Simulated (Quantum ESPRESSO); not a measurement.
# CH3 on Mg(0001), ontop start, 2x2 cell: work function, bands and core levels, part 7 of 9

What would XPS and UPS show for CH3 on Mg(0001), ontop start, 2x2 cell?

Quantum ESPRESSO 7.5; DFT, PBE, plane waves, ultrasoft GBRV pseudopotentials, scalar-relativistic.

So far, work function, upper face (eV): step 3 (the clean face: planar potential) 3.76; step 7 (20 atoms, operation self-consistent run) 4.25.

## (9) Bands by layer (continued)

A(k,E), top over k along the path and E. Zero: Fermi level.

Ten even steps from '_' (0.00 eV⁻¹) to '@' (1.18 eV⁻¹), each cell a mean:
```
--..::..::--____::==::....::::====__::----::..--::....++----
::++++==++::::______::======::..____..--....--........--++--
====::##::____::::________________::::....--::::--++++--::--
::..**::::______..--..______..::::____..----..==--::..::__::
==++::____....______::--------..______..--::--________--**==
::==----......______________________..::__::::....::++==--::
@@++::....____::..______________..::::__..::..++==--::..==@@
==::::__..::......::..______......______::..::____....==++==
....::::..::..______..::::::::........::__..==::--++**--::..
__....::..__::......................::....::::++++::----..__
....--..::....::::__..........____::..__..::--------..____..
____..--..::____::--..______..::--..__..::....______________
______......--______::--------..____::::..::________________
________......--..________________::::__::__________________
__________::__..--::__________..--..__::____________________
__________..::..__::--------==--____::..____________________
..__________....::..__......____..::....____......____..__..
****######**######%%**++====++########**##########%%####****
________________..__..::::--::......________________________
____________________............____________________________
____________________________________________________________
____________________________________________________________
```
Columns: k along the path (Å⁻¹) from 0 to 3.11; rows upwards: E (eV) from -7.7 to 3.60.

A(k,E), middle over k along the path and E. Zero: Fermi level.

Values in eV⁻¹, 12 rows by 16 columns, each cell a mean:
```
0.43 0.57 0.85 0.29 0.07 0.11 0.12 0.12 0.12 0.16 0.54 0.20 0.28 0.18 0.51 0.56
0.75 0.80 0.65 0.10 0.17 0.03 0.02 0.02 0.09 0.18 0.36 0.40 0.33 0.42 0.58 0.61
0.45 0.72 0.20 0.11 0.05 0.17 0.18 0.18 0.12 0.06 0.44 0.53 0.22 0.13 0.61 0.57
1.20 0.55 0.17 0.18 0.13 0.02 0.03 0.02 0.07 0.21 0.11 0.42 0.56 0.57 0.29 0.87
0.96 0.27 0.13 0.15 0.16 0.24 0.20 0.22 0.19 0.10 0.15 0.44 0.37 0.50 0.81 1.36
0.22 0.32 0.20 0.16 0.17 0.09 0.12 0.12 0.09 0.18 0.12 0.27 1.08 1.13 0.78 0.06
0.01 0.37 0.26 0.19 0.12 0.22 0.21 0.21 0.21 0.09 0.25 0.32 0.23 0.05 0.02 0.01
0.00 0.12 0.40 0.23 0.26 0.03 0.02 0.02 0.11 0.28 0.26 0.45 0.01 0.01 0.01 0.00
0.00 0.01 0.28 0.37 0.17 0.31 0.31 0.31 0.24 0.23 0.47 0.05 0.00 0.00 0.00 0.00
0.00 0.00 0.01 0.38 0.44 0.27 0.17 0.22 0.31 0.52 0.14 0.01 0.00 0.00 0.00 0.00
0.00 0.00 0.00 0.01 0.31 0.58 0.64 0.61 0.55 0.07 0.01 0.00 0.00 0.00 0.00 0.00
0.00 0.00 0.00 0.00 0.01 0.02 0.05 0.04 0.01 0.00 0.00 0.00 0.00 0.00 0.00 0.00
```
Columns: k along the path (Å⁻¹) from 0 to 3.11; rows upwards: E (eV) from -7.7 to 3.60.

A(k,E), bottom over k along the path and E. Zero: Fermi level.

Ten even steps from '_' (0.00 eV⁻¹) to '@' (2.53 eV⁻¹), each cell a mean:
```
::..--__::==____..::..________::::__----::....::..__::++--::
..==--::**--::______..::::::..______..--..__--..__....::==::
====..##--____::..________________::::....::..::--==++::--==
::..##==::______..::..________..::____..--::..----....::__::
..==::..__..________..::::::::..______..==::::________::==..
::----::____..______________________......--::....::====--..
@@**::....____....________________....____::..====--..__--@@
##::..__............__________....______....::________--++**
........__..________............____....__..--..::==**====..
__......____......____........____......__..::++++--====..__
__..--__..____....________________..____....::++++==::______
____..::__..____..::..________::::______....::______________
______::..__::______::::::::::..____......::________________
________::..__::__________________....__--..________________
________..::..__::..____________::..__::..__________________
__________..::..__..::::::::::::____::....__________________
____________::..::______________..::::..____________________
______________::::--..______..--::....______________________
________________::....------::..::..________________________
__________________..::::::::::::____________________________
____________________________________________________________
____________________________________________________________
```
Columns: k along the path (Å⁻¹) from 0 to 3.11; rows upwards: E (eV) from -7.7 to 3.60.

Peaks of A(k,E) at the labelled points: for each region the eleven nearest the zero at most, each over 6 % of that point's highest, less those above the energy where the solved bands run out; weight and spread sum the levels within three half widths or 0.3 eV, so near peaks share levels. Peaks of the spectral function, the first 40 of 120 rows:

| point | weight on | E (eV) | A (1/eV) | weight near the peak | rms spread of levels (eV) |
| --- | --- | --- | --- | --- | --- |
| K | total | -5.38 | 2.972 | 0.472 | 0.006 |
| K | total | -0.34 | 13.48 | 3.094 | 0.059 |
| K | total | 0.34 | 17.64 | 2.892 | 0.045 |
| K | total | 0.62 | 1.734 | 2.993 | 0.068 |
| K | total | 1.2 | 1.698 | 0.234 | 0 |
| K | total | 1.58 | 6.351 | 0.977 | 0 |
| K | total | 2.2 | 6.909 | 1.754 | 0.068 |
| K | total | 2.34 | 5.725 | 1.754 | 0.068 |
| K | total | 3.22 | 6.408 | 1.257 | 0.041 |
| K | top | -1.76 | 0.583 | 0.092 | 0 |
| K | top | -0.46 | 0.924 | 0.307 | 0.073 |
| K | top | -0.34 | 1.097 | 0.307 | 0.073 |
| K | top | 0.34 | 4.329 | 0.704 | 0.039 |
| K | top | 0.64 | 0.514 | 0.749 | 0.079 |
| K | top | 1.2 | 1.085 | 0.164 | 0 |
| K | top | 1.58 | 1.86 | 0.286 | 0 |
| K | top | 2.2 | 0.757 | 0.285 | 0.064 |
| K | top | 2.34 | 1.32 | 0.285 | 0.064 |
| K | top | 2.72 | 0.273 | 0.037 | 0.017 |
| K | top | 3.22 | 1.635 | 0.353 | 0.045 |
| K | middle | -0.34 | 6.407 | 1.613 | 0.064 |
| K | middle | 0.34 | 4.295 | 0.708 | 0.055 |
| K | middle | 0.62 | 0.586 | 0.748 | 0.083 |
| K | middle | 1.58 | 1.797 | 0.275 | 0 |
| K | middle | 2.2 | 2.44 | 0.735 | 0.068 |
| K | middle | 2.34 | 2.83 | 0.735 | 0.068 |
| K | middle | 3.22 | 1.779 | 0.367 | 0.044 |
| K | bottom | -0.34 | 5.973 | 1.174 | 0.038 |
| K | bottom | 0.34 | 9.014 | 1.48 | 0.041 |
| K | bottom | 1.58 | 2.694 | 0.415 | 0 |
| K | bottom | 2.2 | 3.711 | 0.734 | 0.058 |
| K | bottom | 2.34 | 1.575 | 0.734 | 0.058 |
| K | bottom | 3.22 | 2.993 | 0.537 | 0.035 |
| Γ | total | -5.28 | 2.055 | 0.326 | 0.007 |
| Γ | total | -4.54 | 6.12 | 0.985 | 0 |
| Γ | total | -2.82 | 5.783 | 0.928 | 0 |
| Γ | total | -1.98 | 0.677 | 0.099 | 0.021 |
| Γ | total | -1.58 | 1.843 | 0.286 | 0.03 |
| Γ | total | -1.08 | 2.26 | 0.369 | 0.022 |
| Γ | total | -0.64 | 2.934 | 0.47 | 0 |

States with weight above 0.08 nearest the zero at K of the zone, within the window kept, -6.7 to 3.6 eV (levels that the program groups as degenerate share a row):

| E (eV) | weight, total | weight, top | weight, middle | weight, bottom |
| --- | --- | --- | --- | --- |
| -0.47 | 0.41 | 0.12 | 0.25 | 0.04 |
| -0.35 | 0.99 | 0.09 | 0.51 | 0.40 |
| -0.32 | 1.00 | 0.07 | 0.37 | 0.56 |
| -0.27 | 0.69 | 0.03 | 0.48 | 0.18 |
| 0.35 | 0.90 | 0.43 | 0.28 | 0.19 |
| 0.35 | 0.94 | 0.23 | 0.23 | 0.48 |
| 0.35 | 0.97 | 0.03 | 0.16 | 0.78 |
| 0.62 | 0.08 | 0.01 | 0.03 | 0.04 |
| 0.64 | 0.10 | 0.04 | 0.04 | 0.02 |
| 1.21 | 0.23 | 0.16 | 0.05 | 0.02 |

States with weight above 0.08 nearest the zero at Γ of the zone, within the window kept, -6.7 to 3.6 eV (levels that the program groups as degenerate share a row):

| E (eV) | weight, total | weight, top | weight, middle | weight, bottom |
| --- | --- | --- | --- | --- |
| -4.55 | 0.98 | 0.28 | 0.31 | 0.40 |
| -2.83 | 0.93 | 0.26 | 0.22 | 0.45 |
| -1.99 | 0.10 | 0.05 | 0.01 | 0.03 |
| -1.57 | 0.28 | 0.10 | 0.06 | 0.12 |
| -1.07 | 0.34 | 0.08 | 0.11 | 0.15 |
| -0.65 | 0.47 | 0.16 | 0.13 | 0.18 |
| 0.78 | 0.14 | 0.04 | 0.03 | 0.07 |
| 1.33 | 0.83 | 0.24 | 0.17 | 0.41 |
| 2.71 | 0.08 | 0.04 | 0.01 | 0.03 |
| 2.93 | 0.92 | 0.28 | 0.11 | 0.38 |

States with weight above 0.08 nearest the zero at M of the zone, within the window kept, -6.7 to 3.6 eV (levels that the program groups as degenerate share a row):

| E (eV) | weight, total | weight, top | weight, middle | weight, bottom |
| --- | --- | --- | --- | --- |
| -1.57 | 0.24 | 0.09 | 0.05 | 0.10 |
| -1.18 | 0.32 | 0.10 | 0.09 | 0.14 |
| -1.15 | 0.67 | 0.08 | 0.16 | 0.43 |
| -1.07 | 0.25 | 0.05 | 0.07 | 0.13 |
| -1.07 | 0.57 | 0.18 | 0.18 | 0.21 |
| -0.65 | 0.18 | 0.07 | 0.06 | 0.05 |
| 0.24 | 0.32 | 0.06 | 0.10 | 0.16 |
| 0.26 | 0.65 | 0.21 | 0.22 | 0.22 |
| 0.37 | 0.59 | 0.11 | 0.20 | 0.28 |
| 0.78 | 0.29 | 0.05 | 0.12 | 0.11 |

Measured cost of this study's runs, whether or not they are used above (Quantum ESPRESSO's pw.x, PBE, Mg16H3C, 20 atoms, cutoff 544.2 eV), all on 4 MPI ranks of Arm Neoverse V1, shared host:

| run | k-mesh | wall time |
| --- | --- | --- |
| SCF | 6×6×1 | 12 min |
| bands at fixed density | – | 9.9 min |

Each time is that of one step. Some steps read the files of earlier runs, which need not all be listed here.

[end of part 7 of 9]

[Logs are printed without paths, hosts, clocks, repeated set-up lines and the standing remarks that a program may print on its own settings, such as how far it seeks lower states.]

[Hosts, paths, dates, database ids (printed as entryN), source tags and the programs' standing remarks are cut or masked in the printed files.]

[Maps of the electrostatic potential energy from the unnamed code leave out the sawtooth potential of an applied field or a dipole correction, so their vacuum need not be flat; work functions include it.]
